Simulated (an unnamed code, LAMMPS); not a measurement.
# Glassy 67SiO2-8Al2O3-4FeO-8MgO-4CaO-4Na2O-4TiO2 (mol %) (72 atoms): a short ab initio trajectory, part 2 of 3

Aim: follow glassy 67SiO2-8Al2O3-4FeO-8MgO-4CaO-4Na2O-4TiO2 (mol %) (72 atoms) for a short time with forces from DFT, then look at structure and electrons in the last frame.

unnamed code; Kohn-Sham DFT, PBE, PAW (set soft_2), plane waves.

The cell: 16 Si, 4 Al, 1 Fe, 2 Mg, 1 Ca, 2 Na, 1 Ti and 45 O. The quench rate of 20 K/ps is orders of magnitude faster than experiment. The network of bonds at the start is that of the classical potential that made the cell. Without a Hubbard term or exact exchange, open shells on Fe are likely too delocalised. Only the Γ point is sampled, in a cell whose shortest periodic width is 10 Å.

So far. Step 3 (Single point at the start): The r.m.s. force component of 1.1 eV/Å and the pressure of 0.47 GPa set the starting point.

## 4. Dynamics at 600 K

A Nosé–Hoover thermostat steers the temperature while disturbing the dynamics little. The time step is 1.0 fs.

input.yaml

```yaml
crystal:
  lattice:
    - [9.77345, 0.0, 0.0]
    - [0.0, 9.77345, 0.0]
    - [0.0, 0.0, 9.77345]
  atoms:
    [... the 72 atom lines of step 3 ...]
magnetization:
  spin_polarized: true
kpoints:
  mp_grid: { grid: [1, 1, 1] }
hamiltonian:
  xc: pbe
scf:
  occupations: { method: gaussian, width: 0.025 }
  lower_state_search: "off"
output:
  forces: true
  stress: true
md:
  timestep: 1.0
  n_steps: 110
  ensemble: nvt_nose_hoover
  temperature: 600
  initial_velocities: maxwell_boltzmann
  seed: 5279
```

Run with:

```sh
> dft run input.yaml --threads 4 --pin off --max-ram 8192MiB --backend cpu --events-out ev --progress --plain --runs-dir out
```

Numbers of over 12 decimals in the logs are rounded to 6 here.

The program printed:

```text
Warning: md: disabling space-group detection — thermal motion breaks the input geometry's symmetry, so no spatial operation reduces the k-mesh or symmetrises the density; time reversal is kept, so that k and −k are solved as one point where they differ and the mesh holds both, and exact exchange and, on two spinor components, a DFT+U term hold to it where the run has them: [...]
Warning: output.stress: scf.convergence.dr2_threshold = 1e-7 eV (the SCF's general default) is looser than the 7.2e-9 eV advised for a printed stress (1e-10 eV for each atom of the cell: 72). What an SCF threshold leaves in a stress goes as its square root, and in the free energy as the threshold itself, and one threshold admits the most on a small cell: [...]
[...]
Crystal: 72 atoms, lattice volume = 933.563 Å³
Basis set: ecut = 420 eV, 18277 PW (Γ), exchange–correlation on 144×144×144 points (8 copies of the dense FFT grid, shifted against one another)
Bands: 285, of which v1, the nominal top of the filled ones, is band 211 counted from 1 (210 counted from 0)
Symmetry: 1 space group operations
k-points: 1
[...]
Starting moments: Σ|m| = 4 μB on 1 of 72 sites
[...]
SCF iter   1: F=—  HF=-53614.475776 eV  |F-HF|=—  |Δ(HF+E_count)|=         —  Δρ=1.29e-1 (↑5.98e-2 ↓1.29e-1)  dr2=4.42e2  dr2_m=1.93e1  M=0.004 μB ∫|m|=0.251 μB  β_m=0.30  ethr=3.10e-3  ⟨swp⟩=7.0  Hψ=2664  notcnv=0  defer=107
[...]
SCF iter  30: F=-53548.529447 eV  HF=-53548.529447 eV  |F-HF|=1.44e-8  |Δ(HF+E_count)|=   1.59e-8  Δρ=1.66e-6 (↑7.69e-7 ↓1.66e-6)  dr2=2.63e-8  dr2_m=4.53e-9  M=4.000 μB ∫|m|=4.096 μB  ethr=2.37e-11  ⟨swp⟩=3.5  Hψ=1421  notcnv=0
SCF 1 converged in 30 iterations: F = -53548.529447 eV  dr2 = 2.63e-8
[...]
md step     0: t =     0.00 fs  T =   600.0 K  F+E_penalty+E_count = -53548.52944717 eV  E_kin = 5.506476 eV  conserved = -53543.02297121 eV  P_inst = 1.1107 GPa  (30 SCF iters)
[... from here on, the SCF cycles and remarks between the steps are left out ...]
md step     1: t =     1.00 fs  T =   595.5 K  F+E_penalty+E_count = -53548.48764018 eV  E_kin = 5.465259 eV  conserved = -53543.02238189 eV  P_inst = 1.2646 GPa  (15 SCF iters)
md step     2: t =     2.00 fs  T =   590.9 K  F+E_penalty+E_count = -53548.44486148 eV  E_kin = 5.423188 eV  conserved = -53543.02168344 eV  P_inst = 1.4156 GPa  (13 SCF iters)
md step     3: t =     3.00 fs  T =   587.4 K  F+E_penalty+E_count = -53548.41194626 eV  E_kin = 5.390982 eV  conserved = -53543.02100004 eV  P_inst = 1.5579 GPa  (15 SCF iters)
md step     4: t =     4.00 fs  T =   586.1 K  F+E_penalty+E_count = -53548.39946939 eV  E_kin = 5.379096 eV  conserved = -53543.02045631 eV  P_inst = 1.6851 GPa  (15 SCF iters)
md step     5: t =     5.00 fs  T =   587.9 K  F+E_penalty+E_count = -53548.41577772 eV  E_kin = 5.395774 eV  conserved = -53543.02015773 eV  P_inst = 1.7913 GPa  (16 SCF iters)
md step     6: t =     6.00 fs  T =   593.3 K  F+E_penalty+E_count = -53548.46534591 eV  E_kin = 5.445423 eV  conserved = -53543.02017006 eV  P_inst = 1.8708 GPa  (16 SCF iters)
md step     7: t =     7.00 fs  T =   602.3 K  F+E_penalty+E_count = -53548.54775649 eV  E_kin = 5.527603 eV  conserved = -53543.02050621 eV  P_inst = 1.9200 GPa  (16 SCF iters)
md step     8: t =     8.00 fs  T =   614.2 K  F+E_penalty+E_count = -53548.65752305 eV  E_kin = 5.636859 eV  conserved = -53543.02111900 eV  P_inst = 1.9367 GPa  (16 SCF iters)
md step     9: t =     9.00 fs  T =   628.0 K  F+E_penalty+E_count = -53548.78481543 eV  E_kin = 5.763434 eV  conserved = -53543.02191386 eV  P_inst = 1.9205 GPa  (16 SCF iters)
md step    10: t =    10.00 fs  T =   642.3 K  F+E_penalty+E_count = -53548.91692603 eV  E_kin = 5.894712 eV  conserved = -53543.02277118 eV  P_inst = 1.8730 GPa  (15 SCF iters)
md step    11: t =    11.00 fs  T =   655.6 K  F+E_penalty+E_count = -53549.04010433 eV  E_kin = 6.017023 eV  conserved = -53543.02357907 eV  P_inst = 1.7970 GPa  (15 SCF iters)
md step    12: t =    12.00 fs  T =   666.6 K  F+E_penalty+E_count = -53549.14129143 eV  E_kin = 6.117359 eV  conserved = -53543.02425845 eV  P_inst = 1.6964 GPa  (15 SCF iters)
md step    13: t =    13.00 fs  T =   673.9 K  F+E_penalty+E_count = -53549.20939242 eV  E_kin = 6.184639 eV  conserved = -53543.02476849 eV  P_inst = 1.5759 GPa  (15 SCF iters)
md step    14: t =    14.00 fs  T =   676.7 K  F+E_penalty+E_count = -53549.23598946 eV  E_kin = 6.210448 eV  conserved = -53543.02509251 eV  P_inst = 1.4405 GPa  (15 SCF iters)
md step    15: t =    15.00 fs  T =   674.4 K  F+E_penalty+E_count = -53549.21569034 eV  E_kin = 6.189405 eV  conserved = -53543.02521391 eV  P_inst = 1.2954 GPa  (15 SCF iters)
md step    16: t =    16.00 fs  T =   666.8 K  F+E_penalty+E_count = -53549.14643298 eV  E_kin = 6.119491 eV  conserved = -53543.02510052 eV  P_inst = 1.1458 GPa  (13 SCF iters)
md step    17: t =    17.00 fs  T =   654.0 K  F+E_penalty+E_count = -53549.02994904 eV  E_kin = 6.002496 eV  conserved = -53543.02471831 eV  P_inst = 0.9959 GPa  (10 SCF iters)
md step    18: t =    18.00 fs  T =   636.8 K  F+E_penalty+E_count = -53548.87230891 eV  E_kin = 5.844546 eV  conserved = -53543.02404755 eV  P_inst = 0.8494 GPa  (10 SCF iters)
md step    19: t =    19.00 fs  T =   616.3 K  F+E_penalty+E_count = -53548.68419715 eV  E_kin = 5.656353 eV  conserved = -53543.02310561 eV  P_inst = 0.7085 GPa  (10 SCF iters)
md step    20: t =    20.00 fs  T =   594.1 K  F+E_penalty+E_count = -53548.48051026 eV  E_kin = 5.452776 eV  conserved = -53543.02197514 eV  P_inst = 0.5742 GPa  (10 SCF iters)
md step    21: t =    21.00 fs  T =   572.2 K  F+E_penalty+E_count = -53548.27902062 eV  E_kin = 5.251490 eV  conserved = -53543.02079646 eV  P_inst = 0.4462 GPa  (10 SCF iters)
md step    22: t =    22.00 fs  T =   552.5 K  F+E_penalty+E_count = -53548.09818133 eV  E_kin = 5.070812 eV  conserved = -53543.01974053 eV  P_inst = 0.3240 GPa  (10 SCF iters)
md step    23: t =    23.00 fs  T =   536.9 K  F+E_penalty+E_count = -53547.95447154 eV  E_kin = 4.927084 eV  conserved = -53543.01896808 eV  P_inst = 0.2068 GPa  (12 SCF iters)
[...]
md step   103: t =   103.00 fs  T =   541.8 K  F+E_penalty+E_count = -53548.07979415 eV  E_kin = 4.972253 eV  conserved = -53543.02029847 eV  P_inst = 2.0328 GPa  (10 SCF iters)
md step   104: t =   104.00 fs  T =   539.4 K  F+E_penalty+E_count = -53548.05850597 eV  E_kin = 4.949893 eV  conserved = -53543.02026337 eV  P_inst = 2.1493 GPa  (10 SCF iters)
md step   105: t =   105.00 fs  T =   541.1 K  F+E_penalty+E_count = -53548.07638405 eV  E_kin = 4.966198 eV  conserved = -53543.02081494 eV  P_inst = 2.2578 GPa  (10 SCF iters)
md step   106: t =   106.00 fs  T =   546.3 K  F+E_penalty+E_count = -53548.12545943 eV  E_kin = 5.013351 eV  conserved = -53543.02179331 eV  P_inst = 2.3594 GPa  (10 SCF iters)
md step   107: t =   107.00 fs  T =   553.2 K  F+E_penalty+E_count = -53548.19113510 eV  E_kin = 5.077035 eV  conserved = -53543.02290879 eV  P_inst = 2.4578 GPa  (10 SCF iters)
md step   108: t =   108.00 fs  T =   560.1 K  F+E_penalty+E_count = -53548.25652066 eV  E_kin = 5.140635 eV  conserved = -53543.02387361 eV  P_inst = 2.5571 GPa  (9 SCF iters)
md step   109: t =   109.00 fs  T =   565.5 K  F+E_penalty+E_count = -53548.30684553 eV  E_kin = 5.189569 eV  conserved = -53543.02449365 eV  P_inst = 2.6607 GPa  (9 SCF iters)
md step   110: t =   110.00 fs  T =   568.2 K  F+E_penalty+E_count = -53548.33252246 eV  E_kin = 5.214320 eV  conserved = -53543.02469235 eV  P_inst = 2.7708 GPa  (9 SCF iters)
SCF converged after 9 iterations
Magnetization: 4.0000 μB (213.0000 up, 209.0000 down)
Absolute magnetization: 4.1256 μB (∫|ρ↑−ρ↓|, with the PAW one-centre terms)
[...]
Per-site moments (μB) at R_I (Å): [(1.1605370281427234e-5, 0.671788), (-2.6357226192887657e-5, 0.661497), (0.00169895, 0.655092), (3.467242905553133e-5, 0.664978), (-1.0014385454798441e-5, 0.649616), [...]
Free energy (F): -53548.332522 eV
[...]
Internal energy: -53548.332522 eV  (E = F + TS)
E sigma→0 (E₀):  -53548.332522 eV
Fermi energy:    6.185136 eV
[...]
--- Forces (eV/Å), atoms counted from 1 ---
  atom   1  Si     1.26612914     1.18074559     1.15966178
  atom   2  Si    -0.29672175     0.33443855    -0.03150251
  atom   3  Si     1.25994635     0.03982431    -0.33083730
  atom   4  Si    -1.70033000     0.53068926    -0.89356771
  atom   5  Si     0.85561691     1.52016481     2.64913340
  atom   6  Si     1.79810479     0.19097033    -1.48382381
  atom   7  Si     1.24170868     1.20773052    -1.33241955
  atom   8  Si    -2.60794281     0.64346828     1.49249466
  atom   9  Si    -0.66075179    -0.97606747    -0.36723345
  atom  10  Si     0.28797488     1.50283608     1.19497826
  atom  11  Si    -2.13406715     0.02733478     1.13175483
  atom  12  Si    -0.55794455     0.63303219     2.07892297
  atom  13  Si    -1.82534072     2.26609194     2.24506367
  atom  14  Si     0.32849782     0.35928218     1.09961856
[...]
atom  71  O     -1.41514376    -0.98134471     0.88681086
  atom  72  O      1.02336232    -0.65015380    -0.36581587
  max |Σ_I F_I| component: 6.40e-5 eV/Å
--- Stress (GPa, compression-positive) ---
        1.738971       1.535571       3.680206
        1.535526       1.460452       0.700684
        3.680183       0.700670       3.297960
  P = ⅓ Tr σ = 2.1658 GPa (21.658 kbar)
--- MD trajectory: 110 steps, t = 0.0 → 110.0 fs ---
  final state: T = 568.2 K   F+E_penalty+E_count = -53548.33252246 eV   E_kin = 5.214320 eV
  conserved energy: peak-to-peak 6.622e-3 eV (9.197e-5 eV/atom) over 110.0 fs
```

Elapsed: 25 min, on 4 threads of Arm Neoverse V2, shared host; peak memory 1.9 GiB; 1.7 h of CPU time.

The program notes that the SCF threshold is loose for the stress and it switched symmetry off.

Rows from the run:

| time (fs) | T (K) | potential (meV/atom) | conserved (meV/atom) |
| --- | --- | --- | --- |
| 0.0 | 600 | 0.0 | 0.00 |
| 7.0 | 602 | -0.3 | 0.03 |
| 15.0 | 674 | -9.5 | -0.03 |
| 22.0 | 553 | 6.0 | 0.04 |
| 29.0 | 553 | 5.9 | 0.02 |
| 37.0 | 621 | -2.8 | 0.01 |
| 44.0 | 649 | -6.4 | -0.01 |
| 51.0 | 625 | -3.5 | 0.02 |
| 59.0 | 612 | -1.9 | -0.01 |
| 66.0 | 584 | 1.5 | 0.03 |
| 73.0 | 614 | -2.4 | -0.01 |
| 81.0 | 572 | 2.7 | 0.02 |
| 88.0 | 596 | -0.4 | 0.00 |
| 95.0 | 608 | -2.1 | -0.01 |
| 103.0 | 542 | 6.2 | 0.04 |
| 110.0 | 568 | 2.7 | -0.02 |

Mean square displacement from the first frame to the last: Si 0.11 Å², Al 0.055 Å², Fe 0.0022 Å², Mg 0.096 Å², Ca 0.53 Å², Na 0.43 Å², Ti 0.10 Å², O 0.14 Å².

Table of mean square displacement by time lag; 7 of 8 lines:

| time lag (fs) | Al (Å²) | Ca (Å²) | Fe (Å²) | Mg (Å²) | Na (Å²) | O (Å²) | Si (Å²) |
| --- | --- | --- | --- | --- | --- | --- | --- |
| 1.0 | 5.5e-5 | 7.2e-5 | 7.8e-6 | 3.6e-5 | 6.1e-5 | 9.1e-5 | 5.5e-5 |
| 3.0 | 4.9e-4 | 6.5e-4 | 6.9e-5 | 3.3e-4 | 5.6e-4 | 8.2e-4 | 4.9e-4 |
| 5.0 | 0.00133 | 0.00181 | 1.9e-4 | 9.1e-4 | 0.00157 | 0.00224 | 0.00134 |
| 10.0 | 0.00497 | 0.00723 | 7.1e-4 | 0.00361 | 0.00640 | 0.00846 | 0.00495 |
| 12.0 | 0.00687 | 0.0104 | 1.0e-3 | 0.00514 | 0.00929 | 0.0118 | 0.00682 |
| 14.0 | 0.00892 | 0.0141 | 0.00131 | 0.00691 | 0.0127 | 0.0155 | 0.00881 |
| 16.0 | 0.0110 | 0.0183 | 0.00166 | 0.00886 | 0.0168 | 0.0194 | 0.0109 |
| 19.0 | 0.0142 | 0.0257 | 0.00221 | 0.0121 | 0.0239 | 0.0255 | 0.0139 |
| 23.0 | 0.0181 | 0.0371 | 0.00299 | 0.0167 | 0.0354 | 0.0337 | 0.0177 |
| 25.0 | 0.0198 | 0.0436 | 0.00337 | 0.0190 | 0.0420 | 0.0378 | 0.0195 |
| 28.0 | 0.0220 | 0.0541 | 0.00395 | 0.0225 | 0.0530 | 0.0438 | 0.0218 |
| 30.0 | 0.0232 | 0.0617 | 0.00432 | 0.0247 | 0.0610 | 0.0478 | 0.0233 |
| 32.0 | 0.0242 | 0.0697 | 0.00468 | 0.0268 | 0.0696 | 0.0517 | 0.0248 |
| 37.0 | 0.0262 | 0.0916 | 0.00552 | 0.0318 | 0.0932 | 0.0612 | 0.0284 |
| 39.0 | 0.0268 | 0.101 | 0.00581 | 0.0336 | 0.103 | 0.0649 | 0.0299 |
| 41.0 | 0.0273 | 0.111 | 0.00607 | 0.0353 | 0.114 | 0.0685 | 0.0316 |
| 43.0 | 0.0279 | 0.121 | 0.00628 | 0.0370 | 0.125 | 0.0720 | 0.0333 |
| 46.0 | 0.0287 | 0.137 | 0.00652 | 0.0394 | 0.143 | 0.0771 | 0.0361 |
| 50.0 | 0.0302 | 0.160 | 0.00664 | 0.0424 | 0.167 | 0.0833 | 0.0400 |
| 52.0 | 0.0310 | 0.172 | 0.00663 | 0.0439 | 0.179 | 0.0862 | 0.0420 |
| 55.0 | 0.0326 | 0.190 | 0.00652 | 0.0461 | 0.198 | 0.0904 | 0.0451 |

Over the second half of 110 fs the temperature averages 589 K, falling from about 601 to 561 K (means over the first and last quarter of that half). The conserved energy stays within 0.092 meV/atom, peak to peak. From first frame to last Ca has the largest mean square displacement, 0.53 Å² at the end; the farthest move is 0.76 Å. The count of bonds goes from 114 in the first frame to 112 in the last, by one set of cutoffs: 5 pairs passed out of them and 3 came within. The run spans 0.11 ps, too short for its means to be equilibrium values.

## 5. Local order late in the run

The g(r) is a mean over the second half; what follows it is taken at the last frame.

Bonds before and after, by the cutoffs listed below:

| pair | bonds before | bonds after | mean before (Å) | mean after (Å) | spread before (Å) | spread after (Å) |
| --- | --- | --- | --- | --- | --- | --- |
| O-Si | 64 | 65 | 1.640 | 1.652 | 0.024 | 0.063 |
| O-Al | 16 | 16 | 1.735 | 1.772 | 0.043 | 0.065 |
| O-Mg | 9 | 9 | 2.039 | 2.007 | 0.098 | 0.094 |
| O-Na | 10 | 9 | 2.601 | 2.445 | 0.135 | 0.148 |
| O-Ca | 6 | 5 | 2.534 | 2.461 | 0.141 | 0.191 |
| O-Fe | 4 | 3 | 2.181 | 1.958 | 0.134 | 0.029 |
| O-Ti | 5 | 5 | 1.979 | 1.956 | 0.013 | 0.148 |

Density 2.70 g/cm³, 12.97 Å³ an atom.

Mean of 15 frames. Pair distribution functions g(r), in bins of 0.2 Å:

| r (Å) | total | O-O | O-Si | O-Al | O-Mg | O-Na | O-Ca |
| --- | --- | --- | --- | --- | --- | --- | --- |
| 1.50 | 0.56 | 0.00 | 2.01 | 0.00 | 0.00 | 0.00 | 0.00 |
| 1.70 | 3.35 | 0.00 | 10.05 | 7.44 | 0.00 | 0.00 | 0.00 |
| 1.90 | 0.64 | 0.00 | 0.15 | 3.05 | 5.24 | 0.00 | 0.00 |
| 2.10 | 0.23 | 0.00 | 0.09 | 0.00 | 3.56 | 0.17 | 1.20 |
| 2.30 | 0.22 | 0.14 | 0.00 | 0.00 | 0.21 | 3.54 | 1.56 |
| 2.50 | 0.84 | 1.74 | 0.00 | 0.00 | 0.22 | 1.44 | 3.04 |
| 2.70 | 1.48 | 3.41 | 0.08 | 0.00 | 0.21 | 0.83 | 1.24 |
| 2.90 | 1.02 | 1.75 | 0.15 | 0.08 | 0.36 | 0.54 | 1.22 |
| 3.10 | 0.90 | 0.84 | 0.33 | 0.50 | 0.54 | 0.95 | 1.31 |
| 3.30 | 0.97 | 0.71 | 0.81 | 0.89 | 0.42 | 0.77 | 0.93 |
| 3.50 | 0.86 | 0.71 | 1.22 | 1.10 | 1.06 | 0.34 | 0.32 |
| 3.70 | 1.09 | 0.83 | 1.62 | 1.49 | 1.14 | 0.61 | 2.41 |
| 3.90 | 1.09 | 0.70 | 1.68 | 1.12 | 1.92 | 0.97 | 1.31 |
| 4.10 | 1.14 | 0.77 | 1.61 | 1.58 | 1.47 | 0.85 | 0.37 |
| 4.30 | 0.99 | 0.58 | 1.36 | 2.04 | 1.38 | 1.11 | 0.18 |
| 4.50 | 0.94 | 0.74 | 0.96 | 1.34 | 1.08 | 0.94 | 1.46 |
| 4.70 | 1.00 | 1.18 | 0.74 | 0.68 | 0.99 | 1.39 | 1.70 |

Bonds by pair of elements; cutoffs follow the first minimum of g(r), held within bounds set by covalent radii, and pairs that aren't listed don't count as bonded:

| pair A-B | cutoff (Å) | bonds | mean length (Å) | spread (Å) | shortest (Å) | B about A | A about B |
| --- | --- | --- | --- | --- | --- | --- | --- |
| O-Si | 2.16 | 65 | 1.65 | 0.063 | 1.55 | 1.44 | 4.06 |
| O-Al | 2.33 | 16 | 1.77 | 0.065 | 1.64 | 0.356 | 4 |
| O-Mg | 2.62 | 9 | 2.01 | 0.094 | 1.89 | 0.2 | 4.5 |
| O-Na | 2.83 | 9 | 2.44 | 0.148 | 2.26 | 0.2 | 4.5 |
| O-Ca | 2.83 | 5 | 2.46 | 0.191 | 2.24 | 0.111 | 5 |
| O-Fe | 2.33 | 3 | 1.96 | 0.029 | 1.92 | 0.067 | 3 |
| O-Ti | 2.64 | 5 | 1.96 | 0.148 | 1.75 | 0.111 | 5 |

How many atoms have how many bonded neighbours:

| element | mean | 2 | 3 | 4 | 5 |
| --- | --- | --- | --- | --- | --- |
| Al | 4 | 0 | 0 | 4 | 0 |
| Ca | 5 | 0 | 0 | 0 | 1 |
| Fe | 3 | 0 | 1 | 0 | 0 |
| Mg | 4.5 | 0 | 0 | 1 | 1 |
| Na | 4.5 | 0 | 0 | 1 | 1 |
| O | 2.49 | 24 | 20 | 1 | 0 |
| Si | 4.06 | 0 | 0 | 15 | 1 |
| Ti | 5 | 0 | 0 | 0 | 1 |

Bond angles, per cent of each kind in bins of 5°:

| angle (°) | O-Si-O | O-Al-O | Si-O-Si | O-Na-O | O-Mg-O |
| --- | --- | --- | --- | --- | --- |
| 55–60 | 0.0 | 0.0 | 0.0 | 6.2 | 0.0 |
| 60–65 | 0.0 | 0.0 | 0.0 | 6.2 | 0.0 |
| 65–70 | 0.0 | 0.0 | 0.0 | 6.2 | 0.0 |
| 70–75 | 0.0 | 0.0 | 0.0 | 12.5 | 18.8 |
| 75–80 | 0.0 | 0.0 | 0.0 | 12.5 | 0.0 |
| 80–85 | 2.0 | 4.2 | 0.0 | 0.0 | 0.0 |
| 85–90 | 1.0 | 0.0 | 0.0 | 0.0 | 12.5 |
| 90–95 | 2.0 | 4.2 | 0.0 | 0.0 | 12.5 |
| 95–100 | 5.0 | 4.2 | 0.0 | 6.2 | 12.5 |
| 100–105 | 22.0 | 16.7 | 0.0 | 12.5 | 6.2 |
| 105–110 | 26.0 | 25.0 | 0.0 | 6.2 | 0.0 |
| 110–115 | 22.0 | 20.8 | 0.0 | 6.2 | 6.2 |
| 115–120 | 14.0 | 16.7 | 4.8 | 0.0 | 6.2 |
| 120–125 | 3.0 | 4.2 | 9.5 | 0.0 | 6.2 |
| 125–130 | 1.0 | 4.2 | 4.8 | 6.2 | 0.0 |
| 130–135 | 1.0 | 0.0 | 14.3 | 0.0 | 0.0 |
| 135–140 | 0.0 | 0.0 | 33.3 | 0.0 | 6.2 |
| 140–145 | 0.0 | 0.0 | 9.5 | 0.0 | 6.2 |
| 145–150 | 0.0 | 0.0 | 4.8 | 0.0 | 0.0 |
| 150–155 | 0.0 | 0.0 | 0.0 | 0.0 | 0.0 |
| 155–160 | 0.0 | 0.0 | 19.0 | 6.2 | 0.0 |
| 160–165 | 0.0 | 0.0 | 0.0 | 6.2 | 6.2 |
| 165–170 | 0.0 | 0.0 | 0.0 | 6.2 | 0.0 |
| 170–175 | 1.0 | 0.0 | 0.0 | 0.0 | 0.0 |

Bond angles (no mean is given where the spread exceeds 20°):

| angle | count | mean (°) | spread (°) |
| --- | --- | --- | --- |
| O-Si-O | 100 | 109 | 10.3 |
| O-Al-O | 24 | 109 | 9.2 |
| Si-O-Si | 21 | 138 | 11.8 |
| O-Na-O | 16 | - | - |
| O-Mg-O | 16 | - | - |

Oxygen atoms by the number of network formers (Si, P, Ge, B, Al, As, Ga) bound to them:

| network formers bound to O | O atoms | per cent |
| --- | --- | --- |
| 0 | 0 | 0 |
| 1 | 9 | 20 |
| 2 | 36 | 80 |

Network units: each former by its oxygen neighbours and how many of them bridge to another former:

| former | O neighbours | bridging O | atoms |
| --- | --- | --- | --- |
| Si | 4 | 2 | 1 |
| Si | 4 | 3 | 5 |
| Si | 4 | 4 | 9 |
| Si | 5 | 4 | 1 |
| Al | 4 | 3 | 1 |
| Al | 4 | 4 | 3 |

Bond length by coordination (bonds to H left out):

| element | coordination | atoms | mean bond length (Å) |
| --- | --- | --- | --- |
| Mg | 4 | 1 | 1.93 |
| Mg | 5 | 1 | 2.07 |
| Na | 4 | 1 | 2.56 |
| Na | 5 | 1 | 2.35 |
| O | 2 | 24 | 1.66 |
| O | 3 | 20 | 1.92 |
| O | 4 | 1 | 2.25 |
| Si | 4 | 15 | 1.65 |
| Si | 5 | 1 | 1.74 |

Rings of the network by King's shortest-path rule, up to 12 atoms, one path for each pair of neighbours; H, halogens, alkali and alkaline-earth atoms are left out, and the last column divides by all other atoms, bonded or not:

| ring size (atoms) | rings | per network atom |
| --- | --- | --- |
| 8 | 7 | 0.104 |
| 10 | 9 | 0.134 |
| 12 | 7 | 0.104 |

With the cutoffs above, all Al atoms have 4, all Ca atoms have 5, all Fe atoms have 3 and 50 % of Mg atoms have 4 and as many 5 bonded neighbours. The O-Si-O angle averages 109° with a spread of 10°. Counting bonds to Si and Al alone, not to Fe and Ti, 80 % of the oxygens join two of these atoms and 20 % one. The commonest Si unit has 4 oxygens, 4 of them shared with other formers (9 of 16 atoms). Rings of 10 atoms are the most common (39 % of those counted); sizes run from 8 to 12, where the search stops.

(Part 2 of 3 ends here.)

[Logs are printed without paths, hosts, clocks, repeated set-up lines and the standing remarks that a program may print on its own settings, such as how far it seeks lower states.]

[Hosts, paths, dates, database ids (printed as entryN), source tags and the programs' standing remarks are cut or masked in the printed files.]
